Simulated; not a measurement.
# Pulling apart: 1,4-phenylene with amine ends, between Au (111) faces with adatoms, part 2 of 6

When does the contact break, and what does it conduct before?

DFT PBE, plane waves, PAW; relaxation of a junction, electrodes held but for their tips (the session's first sound run).

So far. Step 2 (Relaxing the junction, displacement -1.2 Å): The largest force component on a free atom ends at 0.022 eV/Å, under the limit of 0.05. 

## (3) Transmission, displacement -1.2 Å

This step: DFT PBE, plane waves, PAW; transmission of a junction between electrodes.

The cell is now read as a scatterer between two semi-infinite leads, named by two sites one period apart. The scattering states in its self-consistent potential are matched to the leads' states at each energy. A mesh across the current samples the surface zone of the faces.

Input file input.yaml:

```yaml
crystal:
  lattice:
    - [8.8246926292, 0.0, 0.0]
    - [4.4123463146, 7.6424079975, 0.0]
    - [0.0, 0.0, 20.6561017437]
  atoms:
    - { symbol: Au, position: [0.833333333, 0.833333333, 0.0] }
    - { symbol: Au, position: [0.833333333, 0.166666667, 0.0] }
    - { symbol: Au, position: [0.833333333, 0.5, 0.0] }
    - { symbol: Au, position: [0.166666667, 0.833333333, 0.0] }
    - { symbol: Au, position: [0.166666667, 0.166666667, 0.0] }
    - { symbol: Au, position: [0.166666667, 0.5, 0.0] }
    - { symbol: Au, position: [0.5, 0.833333333, 0.0] }
    - { symbol: Au, position: [0.5, 0.166666667, 0.0] }
    - { symbol: Au, position: [0.5, 0.5, 0.0] }
    - { symbol: Au, position: [0.944444444, 0.944444444, 0.116274462] }
    - { symbol: Au, position: [0.944444444, 0.277777778, 0.116274462] }
    - { symbol: Au, position: [0.944444444, 0.611111111, 0.116274462] }
    - { symbol: Au, position: [0.277777778, 0.944444444, 0.116274462] }
    - { symbol: Au, position: [0.277777778, 0.277777778, 0.116274462] }
    - { symbol: Au, position: [0.277777778, 0.611111111, 0.116274462] }
    - { symbol: Au, position: [0.611111111, 0.944444444, 0.116274462] }
    - { symbol: Au, position: [0.611111111, 0.277777778, 0.116274462] }
    - { symbol: Au, position: [0.611111111, 0.611111111, 0.116274462] }
    - { symbol: Au, position: [0.055555556, 0.055555556, 0.232548924] }
    - { symbol: Au, position: [0.055555556, 0.388888889, 0.232548924] }
    - { symbol: Au, position: [0.055555556, 0.722222222, 0.232548924] }
    - { symbol: Au, position: [0.388888889, 0.055555556, 0.232548924] }
    - { symbol: Au, position: [0.388888889, 0.388888889, 0.232548924] }
    - { symbol: Au, position: [0.388888889, 0.722222222, 0.232548924] }
    - { symbol: Au, position: [0.722222222, 0.055555556, 0.232548924] }
    - { symbol: Au, position: [0.722222222, 0.388888889, 0.232548924] }
    - { symbol: Au, position: [0.722222222, 0.722222222, 0.232548924] }
    - { symbol: Au, position: [0.4959389779, 0.5081194564, 0.3361987109] }
    - { symbol: "N", position: [0.5718353596, 0.3562851433, 0.4311518873] }
    - { symbol: C, position: [0.5122554336, 0.4754575742, 0.484522294] }
    - { symbol: C, position: [0.617481345, 0.5386301823, 0.5093515056] }
    - { symbol: C, position: [0.5517830439, 0.6714610022, 0.5555142169] }
    - { symbol: C, position: [0.374042376, 0.7519261693, 0.5756037593] }
    - { symbol: C, position: [0.2767142738, 0.6715333958, 0.5554959732] }
    - { symbol: C, position: [0.3438318067, 0.5386951174, 0.5093367847] }
    - { symbol: "N", position: [0.2940559415, 0.9119383697, 0.6064116913] }
    - { symbol: H, position: [0.7047211492, 0.2784173758, 0.4297918681] }
    - { symbol: H, position: [0.5167819782, 0.2784494081, 0.4297861897] }
    - { symbol: H, position: [0.7515367029, 0.4854261417, 0.492159307] }
    - { symbol: H, position: [0.6331862502, 0.7233957855, 0.5731701952] }
    - { symbol: H, position: [0.1433589715, 0.7235177323, 0.5731401689] }
    - { symbol: H, position: [0.2629493441, 0.4855364281, 0.4921347108] }
    - { symbol: H, position: [0.373708214, 0.9426946697, 0.63207357] }
    - { symbol: H, position: [0.1836161626, 0.9427419257, 0.6320605236] }
    - { symbol: Au, position: [0.4990267388, 0.5019731571, 0.6629063212] }
    - { symbol: Au, position: [0.277777778, 0.277777778, 0.767451076] }
    - { symbol: Au, position: [0.277777778, 0.611111111, 0.767451076] }
    - { symbol: Au, position: [0.277777778, 0.944444444, 0.767451076] }
    - { symbol: Au, position: [0.611111111, 0.277777778, 0.767451076] }
    - { symbol: Au, position: [0.611111111, 0.611111111, 0.767451076] }
    - { symbol: Au, position: [0.611111111, 0.944444444, 0.767451076] }
    - { symbol: Au, position: [0.944444444, 0.277777778, 0.767451076] }
    - { symbol: Au, position: [0.944444444, 0.611111111, 0.767451076] }
    - { symbol: Au, position: [0.944444444, 0.944444444, 0.767451076] }
    - { symbol: Au, position: [0.388888889, 0.388888889, 0.883725538] }
    - { symbol: Au, position: [0.388888889, 0.722222222, 0.883725538] }
    - { symbol: Au, position: [0.388888889, 0.055555556, 0.883725538] }
    - { symbol: Au, position: [0.722222222, 0.388888889, 0.883725538] }
    - { symbol: Au, position: [0.722222222, 0.722222222, 0.883725538] }
    - { symbol: Au, position: [0.722222222, 0.055555556, 0.883725538] }
    - { symbol: Au, position: [0.055555556, 0.388888889, 0.883725538] }
    - { symbol: Au, position: [0.055555556, 0.722222222, 0.883725538] }
    - { symbol: Au, position: [0.055555556, 0.055555556, 0.883725538] }
kpoints:
  mp_grid: { grid: [4, 4, 1] }
scf:
  occupations: { method: fermi_dirac, width: 0.1 }
hamiltonian:
  xc: pbe
output:
  transmission:
    leads: [[54, 8]]
    e_range: [-0.42, 0.42]
    de: 0.035
    kmesh: [4, 4]
  write_potential: true
  write_density: true
  volumetric_format: npy
```

On the command line:

```
$ dft run input.yaml --threads 16 --pin off --max-ram 61440MiB --backend cuda --events-out ev --progress --plain --runs-dir out --max-vram 78GiB
```

Numbers of over 12 decimals in the logs are rounded to 6 here.

What it wrote:

```text
[...]
Crystal: 63 atoms, lattice volume = 1393.087 Å³
Basis set: ecut = 420 eV, 27183 PW (Γ)
Bands: 561, of which v1, the nominal top of the filled ones, is band 468 counted from 1 (467 counted from 0)
Symmetry: 1 space group operations
[...]
k-points: 10 of 16 (time reversal used)
[...]
SCF iter   1: F=—  HF=-620413.922004 eV  |F-HF|=—  |Δ(HF+E_count)|=         —  Δρ=4.15e-3  dr2=3.69e0  ethr=1.77e-3  ⟨swp⟩=5.0  Hψ=19595  notcnv=0  defer=620
[...]
SCF iter   9: F=-620413.753070 eV  HF=-620413.753070 eV  |F-HF|=5.82e-9  |Δ(HF+E_count)|=   1.08e-7  Δρ=1.19e-6  dr2=2.41e-8  ethr=1.07e-11  ⟨swp⟩=12.4  Hψ=24647  notcnv=0
SCF 1 converged in 9 iterations: F = -620413.753070 eV  dr2 = 2.41e-8
[...]
transmission: 31 of 310 steps passed
transmission: 67 of 310 steps passed
[...]
transmission: 284 of 310 steps passed
[...]
SCF converged after 9 iterations
[...]
--- Transmission ---
  basis      : 595 plane waves across, 31 finite elements along
  points     : 10, standing for a mesh of 4 x 4
  on the GPU : 10 of these points
  filling    : by the input's occupations and mesh, since the crystals that have channels conduct as metals do. If one of these is a semiconductor, that mesh has misplaced its level
  energies   : 25 from -0.420000 to 0.420000 eV about the Fermi level, 0.035000 eV apart; the leads are filled to 0.000000 eV, and channels, transmission and decay are at 0.000000 eV
  crystal 0  : Au9, at the sites [54, 8], period 2.4018 Å, over 12.01 Å; its Hamiltonian steps by up to 48.3 meV: too much for a lead, lay more layers or, if its atoms are ordered, name the step of that order
    offset         : up to 0.0000 Å between an atom of the period and one for which it stands
    filled         : 45.6 meV under the level at which it is neutral
    channels       : 7.687500e0 a spin
    conductance    : 8.7866e14 S/m² at 300 K; may be off by some 0.0 % by where its bands' edges are placed, 11.7 % from the k-mesh, 0.0 % from the distance to neutral
  junction   : crystal 0 to crystal 0, 0.50 to 18.76 Å
    transmission   : 4.324139e-2 a spin
    conductance    : 5.0522e12 S/m² at 300 K (4.0401e12 on every other point, 5.0373e12 on every other energy)
    error estimate : 0.3 % from the energy spacing and 8.8 % from band edges of the leads and from resonances (wavevectors taken as independent; lower de), 42.2 % from the k-mesh, 30.3 % from the steps of its leads' Hamiltonians or their offsets (lay more layers), 2.9 % from the distance to neutral
    resistance     : 1.9679e-1 Ω µm² beyond half of each lead's own
```

Elapsed: 2.5 min, on 1 × NVIDIA GB200 with 16 threads of Arm Neoverse V2, shared host; peak memory 9.2 GiB; 20 min of CPU time.

The column dr2 measures how far the density is from self-consistency, as an energy; F and HF (Harris–Foulkes) agree once it is small.

Numbers from this step:

```
energy at zero smearing                                      : -620413.4933 eV
transmission at the energy nearest the Fermi level, one spin : 0.04324
step of the lead's Hamiltonian                               : 48.3 meV
conductance of the junction                                  : 0.04398 G₀
conductance of the bulk lead, a 3×3 cell, mean over the mesh : 7.648 G₀
channels of the bulk lead, one spin, mean over the mesh      : 7.688
```

The transmission, one spin by energy, zero at the Fermi level:

| energy (eV) | transmission, one spin |
| --- | --- |
| -0.420 | 0.0694 |
| -0.385 | 0.0650 |
| -0.350 | 0.0616 |
| -0.315 | 0.0591 |
| -0.280 | 0.0613 |
| -0.245 | 0.0553 |
| -0.210 | 0.0528 |
| -0.175 | 0.0608 |
| -0.140 | 0.0495 |
| -0.105 | 0.0474 |
| -0.070 | 0.0480 |
| -0.035 | 0.0448 |
| 0.000 | 0.0432 |
| 0.035 | 0.0421 |
| 0.070 | 0.0417 |
| 0.105 | 0.0410 |
| 0.140 | 0.0408 |
| 0.175 | 0.0412 |
| 0.210 | 0.0418 |
| 0.245 | 0.0465 |
| 0.280 | 0.0277 |
| 0.315 | 0.0231 |
| 0.350 | 0.0215 |
| 0.385 | 0.0208 |
| 0.420 | 0.0204 |

The open channels of the lead, one spin by energy, zero at the Fermi level:

| energy (eV) | open channels of the lead, one spin |
| --- | --- |
| -0.420 | 5.81 |
| -0.385 | 6.56 |
| -0.350 | 6.56 |
| -0.315 | 6.44 |
| -0.280 | 6.44 |
| -0.245 | 7.69 |
| -0.210 | 7.69 |
| -0.175 | 7.44 |
| -0.140 | 7.69 |
| -0.105 | 7.69 |
| -0.070 | 7.56 |
| -0.035 | 7.69 |
| 0.000 | 7.69 |
| 0.035 | 7.69 |
| 0.070 | 7.69 |
| 0.105 | 7.56 |
| 0.140 | 7.69 |
| 0.175 | 7.69 |
| 0.210 | 7.69 |
| 0.245 | 7.69 |
| 0.280 | 7.31 |
| 0.315 | 7.31 |
| 0.350 | 7.31 |
| 0.385 | 7.31 |
| 0.420 | 7.31 |

The planar mean of the electrostatic potential energy, less the Fermi level oscillates, so the rows of the table below give means over windows of 1 Å about each position, cut where the curve ends. Its maxima inside the range that stand out by 2 % of the span (Å: eV): 1.1: 0.895, 3.6: 0.971, 6.2: 2.87, 7.9: 3.51, 9.3: 2.24, 10.9: 1.10, 14.5: 2.85, 17.1: 0.971, 19.5: 0.897. Its minima: 2.4: -16.2, 4.7: -15.9, 7.0: 2.31, 8.9: 1.51, 10.3: -0.205, 11.6: -0.214, 15.9: -15.9, 18.2: -16.2.

The planar mean of the electrostatic potential energy, less the Fermi level by z; means over each step:

z (Å), planar mean of the electrostatic potential energy, less the Fermi level (eV) and a bar from the least value:
```
        0      -14.1 
        1       -2.3 ####################
        2      -10.9 ######
        3       -7.9 ###########
        4       -4.6 ################
        5      -13.0 ##
        6        1.1 ##########################
        7        2.5 #############################
        8        3.3 ##############################
        9        2.0 ############################
       10        0.8 ##########################
       11        0.7 ##########################
       12        0.7 ##########################
       13        1.7 ###########################
       14        2.3 ############################
       15       -3.0 ###################
       16      -13.6 #
       17       -1.4 ######################
       18      -12.9 ##
       19       -5.5 ###############
       20       -7.0 ############
```

By hand: the program gives 5.0522 × 10^12 S/m² over the cell's cross-section of 67.44 Å² = 6.744 × 10^-19 m², so one cell conducts 3.407 × 10^-6 S. Divided by G0 = 2e²/h = 7.748 × 10^-5 S this is 0.0440 G0, a resistance of 293 kΩ.

The conductance is 0.0440 G₀. The lead's Hamiltonian steps by 48.3 meV, which the program calls too much for a lead. The largest term of the program's error estimate is 42 %, from the k-mesh.

## (4) Relaxation of the scattering region, displacement -0.6 Å

This step: DFT PBE, plane waves, PAW; relaxation of a junction, electrodes held but for their tips.

The electrodes are moved to a displacement of -0.6 Å, starting from the last relaxed geometry, with the added length put in thirds behind each tip atom and into one gap between the tips; the free atoms then relax.

The cell differs from the one that the last finished run ended in (c 20.656 → 21.256 Å).

Input file input.yaml:

```yaml
crystal:
  lattice:
    - [8.8246926292, 0.0, 0.0]
    - [4.4123463146, 7.6424079975, 0.0]
    - [0.0, 0.0, 21.2561017437]
  atoms:
    - { symbol: Au, position: [0.833333333, 0.833333333, 0.0] }
    - { symbol: Au, position: [0.833333333, 0.166666667, 0.0] }
    - { symbol: Au, position: [0.833333333, 0.5, 0.0] }
    - { symbol: Au, position: [0.166666667, 0.833333333, 0.0] }
    - { symbol: Au, position: [0.166666667, 0.166666667, 0.0] }
    - { symbol: Au, position: [0.166666667, 0.5, 0.0] }
    - { symbol: Au, position: [0.5, 0.833333333, 0.0] }
    - { symbol: Au, position: [0.5, 0.166666667, 0.0] }
    - { symbol: Au, position: [0.5, 0.5, 0.0] }
    - { symbol: Au, position: [0.944444444, 0.944444444, 0.112992361] }
    - { symbol: Au, position: [0.944444444, 0.277777778, 0.112992361] }
    - { symbol: Au, position: [0.944444444, 0.611111111, 0.112992361] }
    - { symbol: Au, position: [0.277777778, 0.944444444, 0.112992361] }
    - { symbol: Au, position: [0.277777778, 0.277777778, 0.112992361] }
    - { symbol: Au, position: [0.277777778, 0.611111111, 0.112992361] }
    - { symbol: Au, position: [0.611111111, 0.944444444, 0.112992361] }
    - { symbol: Au, position: [0.611111111, 0.277777778, 0.112992361] }
    - { symbol: Au, position: [0.611111111, 0.611111111, 0.112992361] }
    - { symbol: Au, position: [0.055555556, 0.055555556, 0.225984722] }
    - { symbol: Au, position: [0.055555556, 0.388888889, 0.225984722] }
    - { symbol: Au, position: [0.055555556, 0.722222222, 0.225984722] }
    - { symbol: Au, position: [0.388888889, 0.055555556, 0.225984722] }
    - { symbol: Au, position: [0.388888889, 0.388888889, 0.225984722] }
    - { symbol: Au, position: [0.388888889, 0.722222222, 0.225984722] }
    - { symbol: Au, position: [0.722222222, 0.055555556, 0.225984722] }
    - { symbol: Au, position: [0.722222222, 0.388888889, 0.225984722] }
    - { symbol: Au, position: [0.722222222, 0.722222222, 0.225984722] }
    - { symbol: Au, position: [0.495938978, 0.508119456, 0.336117829] }
    - { symbol: "N", position: [0.57183536, 0.356285143, 0.428390744] }
    - { symbol: C, position: [0.512255434, 0.475457574, 0.480254655] }
    - { symbol: C, position: [0.617481345, 0.538630182, 0.504383007] }
    - { symbol: C, position: [0.551783044, 0.671461002, 0.549242675] }
    - { symbol: C, position: [0.374042376, 0.751926169, 0.568765146] }
    - { symbol: C, position: [0.276714274, 0.671533396, 0.549224946] }
    - { symbol: C, position: [0.343831807, 0.538695117, 0.504368702] }
    - { symbol: "N", position: [0.294055941, 0.91193837, 0.598703457] }
    - { symbol: H, position: [0.704721149, 0.278417376, 0.427069115] }
    - { symbol: H, position: [0.516781978, 0.278449408, 0.427063597] }
    - { symbol: H, position: [0.751536703, 0.485426142, 0.487676096] }
    - { symbol: H, position: [0.63318625, 0.723395785, 0.566400275] }
    - { symbol: H, position: [0.143358972, 0.723517732, 0.566371096] }
    - { symbol: H, position: [0.262949344, 0.485536428, 0.487652194] }
    - { symbol: H, position: [0.373708214, 0.94269467, 0.633050036] }
    - { symbol: H, position: [0.183616163, 0.942741926, 0.633037358] }
    - { symbol: Au, position: [0.499026739, 0.501973157, 0.663012465] }
    - { symbol: Au, position: [0.277777778, 0.277777778, 0.774015278] }
    - { symbol: Au, position: [0.277777778, 0.611111111, 0.774015278] }
    - { symbol: Au, position: [0.277777778, 0.944444444, 0.774015278] }
    - { symbol: Au, position: [0.611111111, 0.277777778, 0.774015278] }
    - { symbol: Au, position: [0.611111111, 0.611111111, 0.774015278] }
    - { symbol: Au, position: [0.611111111, 0.944444444, 0.774015278] }
    - { symbol: Au, position: [0.944444444, 0.277777778, 0.774015278] }
    - { symbol: Au, position: [0.944444444, 0.611111111, 0.774015278] }
    - { symbol: Au, position: [0.944444444, 0.944444444, 0.774015278] }
    - { symbol: Au, position: [0.388888889, 0.388888889, 0.887007639] }
    - { symbol: Au, position: [0.388888889, 0.722222222, 0.887007639] }
    - { symbol: Au, position: [0.388888889, 0.055555556, 0.887007639] }
    - { symbol: Au, position: [0.722222222, 0.388888889, 0.887007639] }
    - { symbol: Au, position: [0.722222222, 0.722222222, 0.887007639] }
    - { symbol: Au, position: [0.722222222, 0.055555556, 0.887007639] }
    - { symbol: Au, position: [0.055555556, 0.388888889, 0.887007639] }
    - { symbol: Au, position: [0.055555556, 0.722222222, 0.887007639] }
    - { symbol: Au, position: [0.055555556, 0.055555556, 0.887007639] }
kpoints:
  mp_grid: { grid: [2, 2, 1] }
scf:
  occupations: { method: fermi_dirac, width: 0.1 }
hamiltonian:
  xc: pbe
relax:
  constraints:
    - { sites: [0, 1, 2, 3, 4, 5, 6, 7, 8, 9, 10, 11, 12, 13, 14, 15, 16, 17, 18, 19, 20, 21, 22, 23, 24, 25, 26, 45, 46, 47, 48, 49, 50, 51, 52, 53, 54, 55, 56, 57, 58, 59, 60, 61, 62] }
  f_tol: 0.05
  max_steps: 45
```

What it wrote:

```text
[...]
Crystal: 63 atoms, lattice volume = 1433.552 Å³
Basis set: ecut = 420 eV, 28025 PW (Γ), exchange–correlation on 120×120×288 points (8 copies of the dense FFT grid, shifted against one another)
Bands: 561, of which v1, the nominal top of the filled ones, is band 468 counted from 1 (467 counted from 0)
Symmetry: 1 space group operations
[...]
k-points: 4
[...]
- { symbol: H, position: [0.631179, 0.726842, 0.572934] }
    - { symbol: H, position: [0.141305, 0.727360, 0.572717] }
    - { symbol: H, position: [0.251713, 0.507925, 0.487589] }
    - { symbol: H, position: [0.381651, 0.926520, 0.638904] }
    - { symbol: H, position: [0.191398, 0.926668, 0.638865] }
[...]
- { symbol: Au, position: [0.722222222, 0.055555556, 0.887007639] }
    - { symbol: Au, position: [0.055556, 0.388889, 0.887007639] }
    - { symbol: Au, position: [0.055556, 0.722222, 0.887007639] }
    - { symbol: Au, position: [0.055556, 0.055555556, 0.887007639] }
[key lines of the parts left out:]
SCF converged after 5 iterations
```

Wall time 7.2 s (1 × NVIDIA GB200 with 16 threads); peak memory 1.6 GiB.

Step by step:

| step | energy less that of the first step (eV) | largest force component (eV/Å) |
| --- | --- | --- |
| 1 | 0.0000 | 4.7531 |
| 2 | -0.6417 | 2.3322 |
| 3 | -0.7462 | 0.6618 |
| 4 | -0.7669 | 0.1346 |
| 5 | -0.7679 | 0.4099 |
| 6 | -0.7721 | 0.0232 |
| 7 | -0.7721 | 0.0234 |

The atoms that moved most (Å):

| atom | dx | dy | dz | length |
| --- | --- | --- | --- | --- |
| N36 | -0.002 | -0.069 | 0.304 | 0.312 |
| N29 | -0.001 | 0.211 | -0.040 | 0.215 |
| H38 | 0.002 | 0.206 | -0.036 | 0.209 |
| H37 | -0.004 | 0.206 | -0.035 | 0.209 |
| Au45 | 0.000 | -0.021 | 0.186 | 0.187 |
| C33 | -0.002 | 0.002 | 0.178 | 0.178 |
| H43 | -0.001 | -0.124 | 0.124 | 0.175 |
| H44 | -0.002 | -0.123 | 0.124 | 0.174 |

By hand: the energy changes by -0.0235 eV over 0.60 Å, a mean force of -0.039 eV/Å × 1.602 = -0.06 nN, on the relaxations' thin mesh.

The largest force component on a free atom ends at 0.023 eV/Å, under the limit of 0.05. 

(Continued in part 3 of 6.)

[Logs are printed without paths, hosts, clocks, repeated set-up lines and the standing remarks that a program may print on its own settings, such as how far it seeks lower states.]

[Hosts, paths, dates, database ids (printed as entryN), source tags and the programs' standing remarks are cut or masked in the printed files.]
